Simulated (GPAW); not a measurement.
# Screening of a field by 1T-SiTe2 monolayer, part 2 of 2

Aim: the dipole that a field along the normal induces in 1T-SiTe2 monolayer.

GPAW 26.7.0; GPAW, PAW setups; layer in a repeated cell with vacuum, relaxation of atoms and in-plane cell (the session's first sound run).

So far, upper work function (eV): step 3 (plane waves, PBE) 4.77.

**5. In a field**

Level of this step: GPAW, PAW setups; slab in vacuum (GPAW).

Input file run.py:

```python
import json
import numpy as np
from ase import Atoms
from gpaw import GPAW, PW
from gpaw.external import ConstantElectricField

slab = Atoms(
    ['Te', 'Si', 'Te'],
    positions=[
        [1.89626, 1.09480, 9.00000],
        [0.00000, 0.00000, 10.62293],
        [0.00000, 2.18961, 12.24586]],
    cell=[[3.79251, -0.0, 0.0], [-1.89626, 3.28441, 0.0], [0.0, 0.0, 21.2459]],
    pbc=[True, True, False])

slab.calc = GPAW(mode=PW(400), xc='PBE', kpts={'size': (9, 9, 1), 'gamma': True},
                 occupations={'name': 'fermi-dirac', 'width': 0.05}, nbands='200%',
                 convergence={'density': 1e-05}, maxiter=200,
                 poissonsolver={'dipolelayer': 'xy'},
                 external=ConstantElectricField(-0.1, [0, 0, 1]),
                 symmetry={'tolerance': 1e-3}, txt='slab.txt')
result = {}
energy = slab.get_potential_energy()
fermi = slab.calc.get_fermi_level()
v = slab.calc.get_electrostatic_potential().mean((0, 1)) - fermi
n = slab.calc.get_pseudo_density().mean((0, 1))
L = slab.cell[2, 2]
z = np.arange(len(v)) * L / len(v)
low, high = slab.positions[:, 2].min(), slab.positions[:, 2].max()
below, above = np.interp([low - 6.8, high + 6.8], z, v)
slopes = [np.interp(x, z, np.gradient(v, z)) for x in (low - 6.8, high + 6.8)]
eps = np.array([[slab.calc.get_eigenvalues(k, s) for k in range(len(slab.calc.get_ibz_k_points()))]
                for s in range(slab.calc.get_number_of_spins())]) - fermi
top, bottom = eps[eps < 0].max(), eps[eps > 0].min()
dipole = slab.get_dipole_moment()[2]
print(f'energy {energy:.4f} eV, Fermi level {fermi:.4f} eV, dipole {dipole:.5f} e A')
print(f'potential 6.8 A off the faces, from the Fermi level: lower {below:.4f} eV, upper {above:.4f} eV')
print(f'slope of the potential there: lower {slopes[0]:.5f}, upper {slopes[1]:.5f} eV/A')
print(f'nearest levels on the mesh: {top:.4f} and {bottom:.4f} eV')
print('magnetic moment', round(slab.get_magnetic_moment(), 3))
result.update(energy=energy, fermi=fermi, dipole=dipole, below=below, above=above, slopes=slopes, edges=[top, bottom],
              z=z.tolist(), v=v.tolist(), n=n.tolist(), positions=slab.positions.tolist(),
              forces=slab.get_forces(apply_constraint=False).tolist(), moments=slab.get_magnetic_moments().tolist())
json.dump(result, open('result.json', 'w'))
```

Run with:

```bash
$ OMP_NUM_THREADS=1 OPENBLAS_NUM_THREADS=1 python run.py
```

Output:

```text
energy -11.6566 eV, Fermi level -1.3845 eV, dipole -0.04092 e A
potential 6.8 A off the faces, from the Fermi level: lower 4.4687 eV, upper 5.0632 eV
slope of the potential there: lower 0.00008, upper -0.00008 eV/A
nearest levels on the mesh: -0.0215 and 0.0286 eV
magnetic moment 0.0
```

Wall time 41 s (1 thread of Intel Xeon Platinum 8488C (Sapphire Rapids), shared host); peak memory 0.26 GiB.

This step gave:

- dipole along the normal: -0.04092 e·Å
- levels nearest the Fermi level on the mesh: -0.02153, 0.02857 eV from the Fermi level
- potential below the slab, the applied field's own ramp left out: 4.469 eV from the Fermi level
- potential above the slab, the applied field's own ramp left out: 5.063 eV from the Fermi level

Electrostatic potential energy of an electron (without an applied field's), less the Fermi level, planar mean against z:

```
z (Å)  electrostatic potential energy of an electron (without an applied field's), less the Fermi level, planar mean (eV)
    0                                                                                                                4.77
    1                                                                                                                4.47
    2                                                                                                                4.47
    3                                                                                                                4.47
    4                                                                                                                4.47
    5                                                                                                                4.47
    6                                                                                                                4.46
    7                                                                                                                4.25
    8                                                                                                               0.984
    9                                                                                                               -17.8
   10                                                                                                               -4.29
   11                                                                                                               -6.34
   12                                                                                                               -14.5
   13                                                                                                               -1.70
   14                                                                                                                4.61
   15                                                                                                                5.03
   16                                                                                                                5.06
   17                                                                                                                5.06
   18                                                                                                                5.06
   19                                                                                                                5.06
   20                                                                                                                5.06
   21                                                                                                                4.97
```

The dipole is now -0.0409 e Å, against -0.0010 in the run without a field.

**6. In a field**

run.py, as its differences from that of step 5:

```diff
@@ -19,3 +19,3 @@
                  poissonsolver={'dipolelayer': 'xy'},
-                 external=ConstantElectricField(-0.1, [0, 0, 1]),
+                 external=ConstantElectricField(-0.05, [0, 0, 1]),
                  symmetry={'tolerance': 1e-3}, txt='slab.txt')
```

Output:

```text
energy -11.6551 eV, Fermi level -1.3841 eV, dipole -0.02046 e A
potential 6.8 A off the faces, from the Fermi level: lower 4.6167 eV, upper 4.9139 eV
slope of the potential there: lower 0.00008, upper -0.00008 eV/A
nearest levels on the mesh: -0.0215 and 0.0286 eV
magnetic moment 0.0
```

Run time: 39 s. Hardware: 1 thread; peak memory 0.26 GiB.

**7. In a field**

run.py, as its differences from that of step 6:

```diff
@@ -19,3 +19,3 @@
                  poissonsolver={'dipolelayer': 'xy'},
-                 external=ConstantElectricField(-0.05, [0, 0, 1]),
+                 external=ConstantElectricField(0.05, [0, 0, 1]),
                  symmetry={'tolerance': 1e-3}, txt='slab.txt')
```

Output:

```text
energy -11.6551 eV, Fermi level -1.3841 eV, dipole 0.02046 e A
potential 6.8 A off the faces, from the Fermi level: lower 4.9139 eV, upper 4.6167 eV
slope of the potential there: lower 0.00008, upper -0.00008 eV/A
nearest levels on the mesh: -0.0215 and 0.0286 eV
magnetic moment 0.0
```

Run time: 40 s. Hardware: 1 thread; peak memory 0.26 GiB.

**8. In a field**

run.py, as its differences from that of step 7:

```diff
@@ -19,3 +19,3 @@
                  poissonsolver={'dipolelayer': 'xy'},
-                 external=ConstantElectricField(0.05, [0, 0, 1]),
+                 external=ConstantElectricField(0.1, [0, 0, 1]),
                  symmetry={'tolerance': 1e-3}, txt='slab.txt')
```

Output:

```text
energy -11.6566 eV, Fermi level -1.3845 eV, dipole 0.04092 e A
potential 6.8 A off the faces, from the Fermi level: lower 5.0632 eV, upper 4.4687 eV
slope of the potential there: lower 0.00008, upper -0.00008 eV/A
nearest levels on the mesh: -0.0215 and 0.0286 eV
magnetic moment 0.0
```

It took 41 s on 1 thread; peak memory 0.26 GiB.

The dipole is now 0.0409 e Å, against -0.0010 in the run without a field.

**9. Field on**

run.py, as its differences from that of step 8:

```diff
@@ -19,3 +19,3 @@
                  poissonsolver={'dipolelayer': 'xy'},
-                 external=ConstantElectricField(0.1, [0, 0, 1]),
+                 external=ConstantElectricField(0.2, [0, 0, 1]),
                  symmetry={'tolerance': 1e-3}, txt='slab.txt')
```

Output:

```text
energy -11.6628 eV, Fermi level -1.3863 eV, dipole 0.08187 e A
potential 6.8 A off the faces, from the Fermi level: lower 5.3632 eV, upper 4.1740 eV
slope of the potential there: lower 0.00008, upper -0.00008 eV/A
nearest levels on the mesh: -0.0215 and 0.0286 eV
magnetic moment 0.0
```

Elapsed: 38 s, on 1 thread; peak memory 0.26 GiB.

The dipole is now 0.0819 e Å, against -0.0010 in the run without a field.

**10. In a field**

run.py, as its differences from that of step 9:

```diff
@@ -19,3 +19,3 @@
                  poissonsolver={'dipolelayer': 'xy'},
-                 external=ConstantElectricField(0.2, [0, 0, 1]),
+                 external=ConstantElectricField(0.3, [0, 0, 1]),
                  symmetry={'tolerance': 1e-3}, txt='slab.txt')
```

Output:

```text
energy -11.6730 eV, Fermi level -1.3893 eV, dipole 0.12284 e A
potential 6.8 A off the faces, from the Fermi level: lower 5.6653 eV, upper 3.8808 eV
slope of the potential there: lower 0.00008, upper -0.00008 eV/A
nearest levels on the mesh: -0.0215 and 0.0285 eV
magnetic moment 0.0
```

It took 39 s on 1 thread; peak memory 0.26 GiB.

Electrostatic potential energy of an electron (without an applied field's), less the Fermi level, planar mean against z:

z (Å), electrostatic potential energy of an electron (without an applied field's), less the Fermi level, planar mean (eV) and a bar from the least value:
```
        0        4.8 #############################
        1        5.7 ##############################
        2        5.7 ##############################
        3        5.7 ##############################
        4        5.7 ##############################
        5        5.7 ##############################
        6        5.6 ##############################
        7        5.4 ##############################
        8        2.0 #########################
        9      -17.2 
       10       -4.1 #################
       11       -6.5 ##############
       12      -15.1 ###
       13       -2.6 ###################
       14        3.5 ###########################
       15        3.9 ############################
       16        3.9 ############################
       17        3.9 ############################
       18        3.9 ############################
       19        3.9 ############################
       20        3.9 ############################
       21        4.2 ############################
```

The dipole is now 0.123 e Å, against -0.0010 in the run without a field.

**11. The series**

The members are put on one axis.

This step: induced dipole against applied field (GPAW 26.7.0).

The dipole along the normal by field:

```
field (V/Å)  dipole along the normal (e·Å)
     -0.200                        -0.0819
     -0.100                        -0.0409
     -0.050                        -0.0205
      0.000                       -0.00104
      0.050                         0.0205
      0.100                         0.0409
      0.200                         0.0819
      0.300                          0.123
```

**12. A changed run**

One more run, with changed settings.

This step: GPAW, PAW setups; slab in vacuum (GPAW 26.7.0).

run.py, as its differences from that of step 10:

```diff
@@ -4,3 +4,2 @@
 from gpaw import GPAW, PW
-from gpaw.external import ConstantElectricField
 
@@ -17,5 +16,4 @@
                  occupations={'name': 'fermi-dirac', 'width': 0.05}, nbands='200%',
-                 convergence={'density': 1e-05}, maxiter=200,
+                 convergence={'density': 1e-05}, maxiter=6,
                  poissonsolver={'dipolelayer': 'xy'},
-                 external=ConstantElectricField(0.3, [0, 0, 1]),
                  symmetry={'tolerance': 1e-3}, txt='slab.txt')
```

Output:

```text
gpaw.KohnShamConvergenceError
```

The job ended after 7.7 s (1 thread; peak memory 0.19 GiB).

No converged result was reached; the numbers in the log don't describe the system.

The fault put into the input: too few SCF iterations (maxiter = 6).

**13. Summary of results**

* work function, upper and lower face: 4.768 and 4.762 eV
* dipole along the normal: -0.0010 e Å, near the numerical noise
* induced dipole per field: 0.409 e Å per V/Å
* out-of-plane polarisability per area, α/(ε0 A): 5.95 Å

**Reading.** The field induces 0.409 e Å per V/Å, a polarisable thickness α/(ε0 A) of 5.95 Å beside 3.25 Å between the outermost nuclei. A perfect conductor would give the distance between its two image planes; a dielectric of thickness t gives t(1 - 1/ε). The induced dipole is linear in the field over this range. The starting lattice was a guess from atomic radii; the relaxation moved it by 11 %. The small printed dipole stands for a step of 15 meV from the lower to the upper face, and the probes find 6.2 meV; values this small are near the numerical noise of both. The layer's cell and atoms come from the relaxation; spin-orbit coupling and temperature are left out.

[Logs are printed without paths, hosts, clocks, repeated set-up lines and the standing remarks that a program may print on its own settings, such as how far it seeks lower states.]

[Hosts, paths, dates, database ids (printed as entryN), source tags and the programs' standing remarks are cut or masked in the printed files.]
